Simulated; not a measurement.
## Amorphous Ga2O3: valence band and core levels

Aim: make a small model of amorphous Ga2O3 and see how disorder spreads its core levels and valence spectrum.

Method: DFT, PBE, plane-wave PAW, scalar-relativistic; PAW set soft_1.

Report form: the programs' logs are mostly left out.

**1. Starting point**

The cell holds 40 atoms: 16 Ga and 24 O. Its edges and angles: a = 7.774 Å, b = 7.774 Å, c = 7.774 Å, α = 90.0°, β = 90.0°, γ = 90.0°. How the cell was made: glass; density 5.3 g/cm³; hottest run set to 3000 K; random start, relaxed, three short dynamics runs, relaxed.

**2. Relaxation**

Random starting positions are first pushed apart, with loose settings.

input.yaml

```yaml
crystal:
  lattice:
    - [7.7740536044, 0.0, 0.0]
    - [0.0, 7.7740536044, 0.0]
    - [0.0, 0.0, 7.7740536044]
  atoms:
    - { symbol: Ga, position: [0.6250954666, 0.897213801, 0.7756856902] }
    - { symbol: Ga, position: [0.22520719, 0.3001662849, 0.8735534454] }
    - { symbol: Ga, position: [0.0052653046, 0.8212284184, 0.7970694288] }
    - { symbol: Ga, position: [0.4679349528, 0.3030324268, 0.2784256121] }
    - { symbol: Ga, position: [0.2548695877, 0.4450763059, 0.504548259] }
    - { symbol: Ga, position: [0.6221792294, 0.9889601477, 0.2153086982] }
    - { symbol: Ga, position: [0.1602120339, 0.6125396043, 0.043942008] }
    - { symbol: Ga, position: [0.9171677732, 0.6292262545, 0.5141176466] }
[... 28 atom lines left out ...]
    - { symbol: O, position: [0.9820931183, 0.7507221465, 0.1163443715] }
    - { symbol: O, position: [0.4557505957, 0.6617555983, 0.5078695682] }
    - { symbol: O, position: [0.7551807041, 0.2558381601, 0.4045484334] }
    - { symbol: O, position: [0.4328039319, 0.1398176464, 0.0610371475] }
kpoints:
  mp_grid: { grid: [1, 1, 1] }
scf:
  occupations: { method: fermi_dirac, width: 0.1 }
  n_extra_bands: 26
hamiltonian:
  xc: pbe
  pseudopotentials: { kind: paw, paw: { folder: soft_1 } }
output:
  forces: true
basis:
  ecutwfc: 320
relax:
  f_tol: 0.2
  max_steps: 25
```

Launch:

```
> dft run input.yaml --threads 8 --pin off --max-ram 23552MiB --backend cpu --events-out ev --progress --plain --runs-dir out
```

Wall time 32 s (8 threads of Intel Xeon 6975P-C (Granite Rapids), shared host); peak memory 0.59 GiB.

The program's message: “Error: geometry relaxation did not converge after 25 steps: max|allowed force component| = 2.74e-1 eV/Å (threshold 2.0e-1). Raise `relax.max_steps` over both its present limit and 25, loosen `relax.f_ …”

**3. Dynamics at 3000 K**

A short run with the thermostat set to 3000 K, starting from rest and too brief to equilibrate, lets the random network rearrange; the cutoff and mesh are cut down, since only a plausible structure is wanted. It starts from the last accepted geometry of the run before, which hadn't met its force target.

input.yaml

```yaml
crystal:
  lattice:
    - [7.7740536044, 0.0, 0.0]
    - [0.0, 7.7740536044, 0.0]
    - [0.0, 0.0, 7.7740536044]
  atoms:
    - { symbol: Ga, position: [0.65484074, 0.82289772, 0.77949655] }
    - { symbol: Ga, position: [0.26967746, 0.25238378, 0.74730949] }
    - { symbol: Ga, position: [0.04642649, 0.78509891, 0.89298432] }
    - { symbol: Ga, position: [0.54771477, 0.28169474, 0.24114922] }
    - { symbol: Ga, position: [0.30312101, 0.52422214, 0.44728094] }
    - { symbol: Ga, position: [0.62053354, 0.92314465, 0.21683926] }
    - { symbol: Ga, position: [0.35098317, 0.61309083, 0.04721848] }
    - { symbol: Ga, position: [0.85049156, 0.64340037, 0.48318833] }
[... 28 atom lines left out ...]
    - { symbol: O, position: [0.95768532, 0.74275806, 0.15860361] }
    - { symbol: O, position: [0.18877513, 0.73754701, 0.46074239] }
    - { symbol: O, position: [0.89462735, 0.37552648, 0.42310231] }
    - { symbol: O, position: [0.41942765, 0.08127484, 0.20355507] }
kpoints:
  mp_grid: { grid: [1, 1, 1] }
scf:
  occupations: { method: fermi_dirac, width: 0.1 }
  n_extra_bands: 26
hamiltonian:
  xc: pbe
  pseudopotentials: { kind: paw, paw: { folder: soft_1 } }
output:
  forces: true
basis:
  ecutwfc: 320
md:
  timestep: 1.5
  n_steps: 495
  ensemble: nvt_langevin
  temperature: 3000
  seed: 2
```

Run time: 9.5 min. Hardware: 8 threads; peak memory 0.66 GiB.

Rows from the run:

```
time (fs)  T (K)  potential (meV/atom)
      0.0      0                   0.0
     49.5   1273                 132.2
     99.0   2066                 187.1
    148.5   2708                 235.3
    198.0   3051                 179.3
    247.5   3078                 178.2
    297.0   3739                 175.4
    346.5   3316                 210.7
    396.0   3132                 226.2
    445.5   2698                 168.5
    495.0   2607                 130.6
    544.5   2842                  92.6
    594.0   3379                  93.3
    643.5   3034                  89.3
    693.0   2619                 123.0
    742.5   2803                  86.2
```

Mean square displacement at the end: Ga 1.2 Å², O 3.5 Å².

Positions (Å) and forces (eV/Å) at 742.5 fs:

```xyz
40
Lattice="7.774 0.000 0.000 0.000 7.774 0.000 0.000 0.000 7.774" Properties=species:S:1:pos:R:3:forces:R:3 pbc="T T T"
Ga    5.458    7.670    5.820    1.755   -1.859    1.229
Ga    1.452    1.990    5.375    1.155    1.548   -2.131
Ga    0.149    6.973    7.950    1.545   -0.954    2.562
Ga    4.535    3.213    2.135    0.669    0.221    0.008
Ga    3.311    5.007    4.362   -0.002    1.756   -0.603
Ga    4.855    7.967    1.242    4.232   -3.482    0.415
Ga    2.320    4.803   -0.747    1.933    1.894    1.172
Ga    6.658    5.343    3.081    2.185    1.108    0.929
Ga    4.698    3.009    5.909    0.343   -0.717   -0.434
Ga    7.115    2.283    8.272   -2.273    0.734    0.879
Ga    0.709    6.529    5.251   -0.550   -0.835   -1.105
Ga    5.676    5.451    7.611   -4.784    4.378    0.756
Ga    7.025    2.182    3.733   -0.805    0.267   -0.905
Ga    2.477    0.402    2.790   -1.568   -0.901    0.777
Ga    9.459    4.228    2.004    0.714   -0.169    0.063
Ga    2.226    9.448    0.173   -0.193   -0.457    0.063
O     0.351    3.243    4.886   -1.680    2.237    0.573
O     1.570    7.868    0.885    1.214    0.085    0.899
O     3.108    3.376    3.530    2.906   -2.084   -1.861
O     5.809    3.789    3.418   -0.255    0.628    1.432
O     6.783    6.342    6.710   -2.730    2.528   -2.854
O     3.451    6.826    3.934   -1.021    0.679   -0.423
O     8.055    5.307    1.825   -2.025    2.326   -1.359
O     4.354   -0.568   -0.357    0.517   -0.734   -0.099
O     5.589    6.358    2.193   -3.074    2.890   -4.264
O     6.388    1.998    5.497    0.400    0.645    0.379
O     4.358    4.963   -1.536   -1.263   -1.958   -2.580
O     9.285    0.349    5.786    0.178   -2.407    1.697
O     3.056    4.893    0.889    0.450   -0.920    2.204
O     5.906    3.952    0.383    0.264   -8.524    2.572
O    -0.900    6.761    4.395    0.022    0.269   -0.534
O     0.932    1.514    3.242    2.220   -1.283    0.121
O     0.680    5.344    6.758    3.517    0.120   -0.878
O     4.392    8.935    5.265   -2.187    2.508   -0.785
O     2.512    3.103    6.679    2.333   -5.175   -2.879
O     0.949    3.028    0.618    0.495   -0.810    1.173
O     6.759    8.372   -0.113   -0.713    2.541    0.873
O     1.460    4.759    3.787   -1.330    2.659    3.138
O     6.071    1.837    2.141   -0.283   -1.255   -1.016
O     3.730    1.549    1.306   -2.309    2.505    0.797
```

From the last frames. Table of pair distribution g(r) by r; read off at these points:

```
r (Å)    O–O   O–Ga  Ga–Ga
 0.03      0      0      0
 0.17      0      0      0
 0.31      0      0      0
 0.44      0      0      0
 0.65      0      0      0
 0.78      0      0      0
 0.92      0      0      0
 1.05      0      0      0
 1.19      0      0      0
 1.33      0      0      0
 1.46      0      0      0
 1.60      0  0.140      0
 1.80      0   4.62      0
 1.94  0.254   3.52      0
 2.07  0.333   2.49      0
 2.21  0.537   1.21      0
 2.35  0.736  0.390      0
 2.48  0.774  0.406      0
 2.62  0.870  0.209      0
 2.82   2.45  0.651   1.28
 2.96   1.72  0.409   1.90
 3.03   2.29  0.371  0.820
 3.10   2.02  0.803   1.46
 3.23  0.868  0.874   3.60
 3.30   1.64  0.822   1.48
 3.37   1.14  0.899   1.42
 3.50   1.03  0.729  0.700
 3.64   1.21   1.26   1.22
 3.84  0.711   1.02  0.690
 3.98  0.798  0.859   1.15
 4.12  0.732  0.982  0.570
 4.25  0.752   1.12  0.624
 4.39  0.719   1.44  0.223
 4.52  0.816   1.50  0.682
 4.66  0.494   1.46   1.14
 4.80  0.747   1.05  0.467
 5.00  0.916   1.02  0.859
 5.14   1.06  0.929  0.692
 5.27   1.21   1.05   1.31
 5.41   1.23  0.710   1.06
```

Beyond half the shortest lattice vector, 3.9 Å, g(r) counts periodic images.

This step gave:

```yaml
free_energy: -74127.6388 eV
energy_at_zero_smearing: -74127.5622 eV
smearing_term_ts: 0.1531 eV
fermi_energy: 7.743 eV
gap_by_band_count: 0.4730 eV
symmetry_operations: 1
```

**4. Dynamics at 1650 K**

A short run with the thermostat set to 1650 K, starting from rest and too brief to equilibrate, lets it settle further; the cutoff and mesh are cut down, since only a plausible structure is wanted.

input.yaml

```yaml
crystal:
  lattice:
    - [7.7740536044, 0.0, 0.0]
    - [0.0, 7.7740536044, 0.0]
    - [0.0, 0.0, 7.7740536044]
  atoms:
    - { symbol: Ga, position: [0.7020870965, 0.9865997719, 0.7486408855] }
    - { symbol: Ga, position: [0.1867353717, 0.2559155677, 0.6913952373] }
    - { symbol: Ga, position: [0.0192112128, 0.8969795705, 1.0226560701] }
    - { symbol: Ga, position: [0.5833082853, 0.4133200743, 0.2745895561] }
    - { symbol: Ga, position: [0.4259638584, 0.6440027772, 0.5611268962] }
    - { symbol: Ga, position: [0.6245469715, 1.0247972046, 0.159800323] }
    - { symbol: Ga, position: [0.2984082493, 0.6178740586, -0.096047891] }
    - { symbol: Ga, position: [0.8564929079, 0.6872966223, 0.3963336985] }
[... 28 atom lines left out ...]
    - { symbol: O, position: [0.869472251, 1.0769359684, -0.0145090291] }
    - { symbol: O, position: [0.1877661541, 0.6122237802, 0.4871670478] }
    - { symbol: O, position: [0.780963673, 0.2363497757, 0.2753985765] }
    - { symbol: O, position: [0.4798594698, 0.1992679676, 0.1680484606] }
kpoints:
  mp_grid: { grid: [1, 1, 1] }
scf:
  occupations: { method: fermi_dirac, width: 0.1 }
  n_extra_bands: 26
hamiltonian:
  xc: pbe
  pseudopotentials: { kind: paw, paw: { folder: soft_1 } }
output:
  forces: true
basis:
  ecutwfc: 320
md:
  timestep: 1.5
  n_steps: 396
  ensemble: nvt_langevin
  temperature: 1650
  seed: 2
```

Elapsed: 6.3 min, on 8 threads; peak memory 0.61 GiB.

The trajectory, sampled:

```
time (fs)  T (K)  potential (meV/atom)
      0.0      0                   0.0
     39.0   1596                -197.7
     79.5   1552                -209.5
    118.5   1421                -204.8
    159.0   1784                -215.8
    198.0   1792                -223.9
    237.0   1519                -233.2
    277.5   1707                -194.9
    316.5   1717                -162.7
    357.0   1655                -181.7
    396.0   1718                -189.6
    435.0   2010                -273.1
    475.5   1575                -270.8
    514.5   1654                -239.9
    555.0   1918                -242.5
    594.0   1687                -243.8
```

Mean square displacement at the end: Ga 0.51 Å², O 1.3 Å².

Positions (Å) and forces (eV/Å) at 594.0 fs:

```xyz
40
Lattice="7.774 0.000 0.000 0.000 7.774 0.000 0.000 0.000 7.774" Properties=species:S:1:pos:R:3:forces:R:3 pbc="T T T"
Ga    6.323    8.171    5.743   -0.763    1.813    2.412
Ga    1.457    1.888    5.180   -1.330    0.058    0.507
Ga    0.237    7.022    7.912   -0.902    0.151    2.397
Ga    3.804    3.889    2.004    1.887    1.460    1.320
Ga    3.364    5.600    4.788   -0.122   -0.748   -0.947
Ga    5.181    8.509    1.203    0.687    2.024   -0.368
Ga    2.028    4.071   -0.475    0.722    0.394    0.702
Ga    6.146    5.926    3.255   -0.803   -1.334   -2.726
Ga    5.286    3.446    6.062   -0.450    0.298   -0.213
Ga    7.143    3.128    8.206   -1.605   -1.251    0.983
Ga    0.661    6.100    5.348    0.138   -0.158   -1.231
Ga    4.635    6.106    8.133   -0.838   -0.986   -0.540
Ga    6.935    2.282    3.432   -0.288   -2.392   -0.670
Ga    2.478    0.511    2.800    0.982   -0.862    0.735
Ga    8.810    4.735    2.391    0.152    0.314    1.035
Ga    2.536    8.787    0.036   -0.340    1.373   -0.642
O     0.188    3.482    6.309   -0.675    0.463   -0.277
O     1.682    7.807    1.258   -0.879   -0.152   -0.433
O     4.775    4.761    3.915    0.690    0.337   -1.090
O     7.146    3.950    3.046    0.636    2.143   -0.122
O     6.124    6.991    7.252    2.354    0.240   -0.120
O     2.241    7.083    4.473    0.317   -0.097    0.136
O     7.513    5.987    1.695    0.201    0.307    0.898
O     3.948   -0.026   -0.234    0.030   -0.050   -0.258
O     4.580    7.130    2.359    0.718   -0.212   -0.220
O     7.058    4.576    5.760    0.382   -0.894    0.595
O     4.022    4.935   -1.346   -0.671   -0.699    0.500
O     8.235    0.885    6.671   -0.614   -1.454   -0.983
O     2.683    5.200    1.411    1.400    0.079   -0.551
O     5.434    4.490    0.788   -0.291   -1.540    0.958
O    -0.821    7.067    4.413    1.191   -0.325    0.869
O     1.061    1.458    3.538   -1.000    1.062    0.372
O     1.423    5.776    7.068   -0.878    1.648   -1.789
O     5.632    9.735    4.806    0.823   -0.365   -0.845
O     2.483    2.372    6.493    2.653    1.089    1.851
O     1.166    3.380    1.094   -1.483   -1.568   -1.697
O     5.505    9.773   -0.467    1.621    1.340    0.464
O     2.244    4.234    4.054   -1.774    0.344   -0.292
O     6.929    1.263    1.823   -1.600    1.143   -0.680
O     3.656    2.130    1.805   -0.276   -2.991   -0.038
```

The pair distribution g(r) has structure finer than the step of the table below, so its rows give means over 0.2 Å, whole bins alone (the curve runs from 0.0340 to 5.41 Å). Peaks (Å: height): O–O 1.39: 0.491, 2.89: 2.74, 3.03: 2.68, 5.14: 1.41; O–Ga 1.94: 6.05, 4.32: 1.55; Ga–Ga 2.96: 2.82, 3.30: 2.66, 3.84: 1.60, 4.52: 0.971, 4.66: 0.939, 4.86: 1.75, 5.14: 1.40.

From the last frames. The pair distribution g(r) by r; means over each step:

```
r (Å)      O–O   O–Ga  Ga–Ga
  1.2        0      0      0
  1.4    0.245      0      0
  1.6   0.0672  0.244      0
  1.8        0   2.93      0
  2.0        0   3.62      0
  2.2  0.00460   1.81      0
  2.4    0.558  0.715      0
  2.6     1.33  0.267  0.258
  2.8     1.95  0.547   1.13
  3.0     2.49  0.483   2.44
  3.2     1.93  0.492   1.92
  3.4     1.01  0.842   1.66
  3.6    0.729  0.929  0.910
  3.8    0.624   1.01   1.36
  4.0    0.602   1.24  0.883
  4.2    0.660   1.26  0.668
  4.4    0.505   1.32  0.606
  4.6    0.767   1.29  0.791
  4.8     1.04   1.00  0.907
  5.0     1.22   1.17  0.703
  5.2     1.26  0.940   1.00
```

Beyond half the shortest lattice vector, 3.9 Å, g(r) counts periodic images.

This step gave:

```
free energy       : -74137.3900 eV
Fermi energy      : 8.828 eV
gap by band count : 2.364 eV
```

**5. Dynamics at 300 K**

A short run with the thermostat set to 300 K, starting from rest and too brief to equilibrate, lets it settle further; the cutoff and mesh are cut down, since only a plausible structure is wanted.

input.yaml

```yaml
crystal:
  lattice:
    - [7.7740536044, 0.0, 0.0]
    - [0.0, 7.7740536044, 0.0]
    - [0.0, 0.0, 7.7740536044]
  atoms:
    - { symbol: Ga, position: [0.8132946065, 1.0510559425, 0.7387726783] }
    - { symbol: Ga, position: [0.18739036, 0.2429124054, 0.666312562] }
    - { symbol: Ga, position: [0.0305429387, 0.9033010677, 1.0176929464] }
    - { symbol: Ga, position: [0.4893460828, 0.5003100298, 0.257814991] }
    - { symbol: Ga, position: [0.4327238079, 0.7203196353, 0.6158379599] }
    - { symbol: Ga, position: [0.666395671, 1.09448935, 0.1547158231] }
    - { symbol: Ga, position: [0.2608687988, 0.5236245319, -0.0610415394] }
    - { symbol: Ga, position: [0.7906191968, 0.7623099628, 0.4187273026] }
[... 28 atom lines left out ...]
    - { symbol: O, position: [0.7080695107, 1.2571243738, -0.0601051248] }
    - { symbol: O, position: [0.2886178202, 0.5445950676, 0.5214176616] }
    - { symbol: O, position: [0.8912938864, 0.1624922347, 0.2344998764] }
    - { symbol: O, position: [0.4703308385, 0.2739956473, 0.2322214181] }
kpoints:
  mp_grid: { grid: [1, 1, 1] }
scf:
  occupations: { method: fermi_dirac, width: 0.1 }
  n_extra_bands: 26
hamiltonian:
  xc: pbe
  pseudopotentials: { kind: paw, paw: { folder: soft_1 } }
output:
  forces: true
basis:
  ecutwfc: 320
md:
  timestep: 1.5
  n_steps: 264
  ensemble: nvt_langevin
  temperature: 300
  seed: 2
```

Run time: 3.7 min. Hardware: 8 threads; peak memory 0.61 GiB.

The trajectory, sampled:

```
time (fs)  T (K)  potential (meV/atom)
      0.0      0                   0.0
     27.0    665                 -96.1
     52.5    698                -134.3
     79.5    631                -146.0
    105.0    495                -145.2
    132.0    478                -154.2
    159.0    356                -155.3
    184.5    384                -169.5
    211.5    339                -167.6
    237.0    281                -169.3
    264.0    345                -170.4
    291.0    313                -170.9
    316.5    318                -165.8
    343.5    303                -163.0
    369.0    311                -164.9
    396.0    350                -164.4
```

Mean square displacement at the end: Ga 0.12 Å², O 0.23 Å².

Positions (Å) and forces (eV/Å) at 396.0 fs:

```xyz
40
Lattice="7.774 0.000 0.000 0.000 7.774 0.000 0.000 0.000 7.774" Properties=species:S:1:pos:R:3:forces:R:3 pbc="T T T"
Ga    6.213    8.385    6.068   -0.699    0.468   -0.410
Ga    1.265    1.994    5.514   -0.218   -0.059    2.725
Ga    0.366    7.234    8.152   -0.923    0.165    0.563
Ga    4.151    3.780    2.205    0.108   -1.490    0.391
Ga    3.228    5.795    4.734    0.938    0.586    0.697
Ga    5.141    8.357    1.130    1.285    1.303    0.085
Ga    1.947    4.296   -0.275    1.364   -0.397   -0.363
Ga    6.099    6.026    3.050    1.571   -0.682    0.976
Ga    4.950    3.366    5.533   -0.124    0.771    1.162
Ga    6.773    3.106    8.239    0.143    0.261   -1.396
Ga    0.170    5.742    5.460   -0.578   -0.164   -1.029
Ga    4.575    5.895    8.061    0.244   -0.599   -0.644
Ga    7.121    2.441    3.361   -0.664   -0.264   -0.024
Ga    2.355    0.636    2.926    0.290    0.720    0.052
Ga    8.796    4.887    2.469   -0.565   -0.252    0.360
Ga    2.810    9.046    0.059    0.564    1.622   -0.381
O    -0.224    3.270    6.302    1.527   -1.319    1.032
O     1.621    8.352    1.217   -1.014   -0.497    0.466
O     4.442    4.461    3.942   -0.316    0.487   -0.616
O     7.111    4.317    3.393    0.595   -0.060   -0.341
O     6.274    7.125    7.696   -0.505    0.533   -0.389
O     2.785    7.624    4.498    0.368   -0.712    0.063
O     7.768    6.464    2.113    0.772   -0.278    0.191
O     3.811   -0.195   -0.147    0.368    0.008   -0.669
O     4.754    6.825    2.136   -0.551    0.035    0.425
O     6.679    4.361    6.064   -0.926    1.310   -0.623
O     3.952    4.972   -1.375   -0.338    0.459    0.268
O     8.049    0.771    6.477    0.813   -0.227    0.483
O     2.888    4.778    1.330   -0.124    1.424    0.219
O     5.585    4.415    1.158   -0.305    0.289   -0.292
O    -1.198    6.905    4.828    0.097   -0.738   -0.732
O     1.233    1.980    3.810   -1.007    0.133   -3.368
O     1.093    5.865    7.081    0.084    0.667   -0.846
O     5.655    9.745    4.532    1.006   -1.109   -0.277
O     2.660    2.709    6.549   -0.578   -0.610    0.435
O     0.780    3.649    0.977   -1.510   -0.712    0.851
O     5.301    9.921   -0.624    0.489   -0.514   -0.059
O     1.649    4.918    4.403   -1.210    0.419   -0.258
O     6.714    1.694    1.641   -0.382   -0.893    1.230
O     3.721    1.888    1.873   -0.088   -0.082    0.042
```

From the last frames. Table of pair distribution g(r) by r; read off at these points:

```
r (Å)    O–O   O–Ga   Ga–Ga
 0.03      0      0       0
 0.17      0      0       0
 0.31      0      0       0
 0.44      0      0       0
 0.65      0      0       0
 0.78      0      0       0
 0.92      0      0       0
 1.05      0      0       0
 1.19      0      0       0
 1.33      0      0       0
 1.46  0.446      0       0
 1.60      0      0       0
 1.80      0   2.09       0
 1.94      0   6.81       0
 2.07      0   2.99       0
 2.21      0  0.256       0
 2.35      0  0.455       0
 2.48  0.464  0.232       0
 2.55   1.54  0.220       0
 2.62  0.870  0.417  0.0783
 2.69   2.15  0.669    1.12
 2.82   2.27  0.135       0
 2.96   3.00  0.817    1.53
 3.10   2.34  0.616    5.32
 3.23   1.83  0.377    2.62
 3.37   1.33  0.836    2.65
 3.50  0.758  0.685    1.22
 3.57   1.05  0.561    1.81
 3.64  0.540   1.30   0.892
 3.84  0.614   1.19   0.872
 3.98  0.482   1.16   0.780
 4.12  0.845  0.887  0.0317
 4.25  0.515  0.792   0.742
 4.39  0.669   1.69   0.753
 4.52  0.560   1.36   0.761
 4.66  0.242   1.29   0.420
 4.80   1.13   1.22   0.840
 5.00   1.38   1.20   0.773
 5.14   1.51  0.536    1.22
 5.27   1.20  0.818   0.966
 5.41   1.62  0.863    1.28
```

Beyond half the shortest lattice vector, 3.9 Å, g(r) counts periodic images.

Numbers from this step:

- free energy: -74143.9674 eV
- Fermi energy: 9.457 eV
- gap by band count: 2.894 eV

(Part 1 of 3 ends here.)

[Logs are printed without paths, hosts, clocks, repeated set-up lines and the standing remarks that a program may print on its own settings, such as how far it seeks lower states.]

[Hosts, paths, dates, database ids (printed as entryN), source tags and the programs' standing remarks are cut or masked in the printed files.]

[Maps of the electrostatic potential energy from the program leave out the sawtooth potential of an applied field or a dipole correction, so their vacuum need not be flat; work functions include it.]
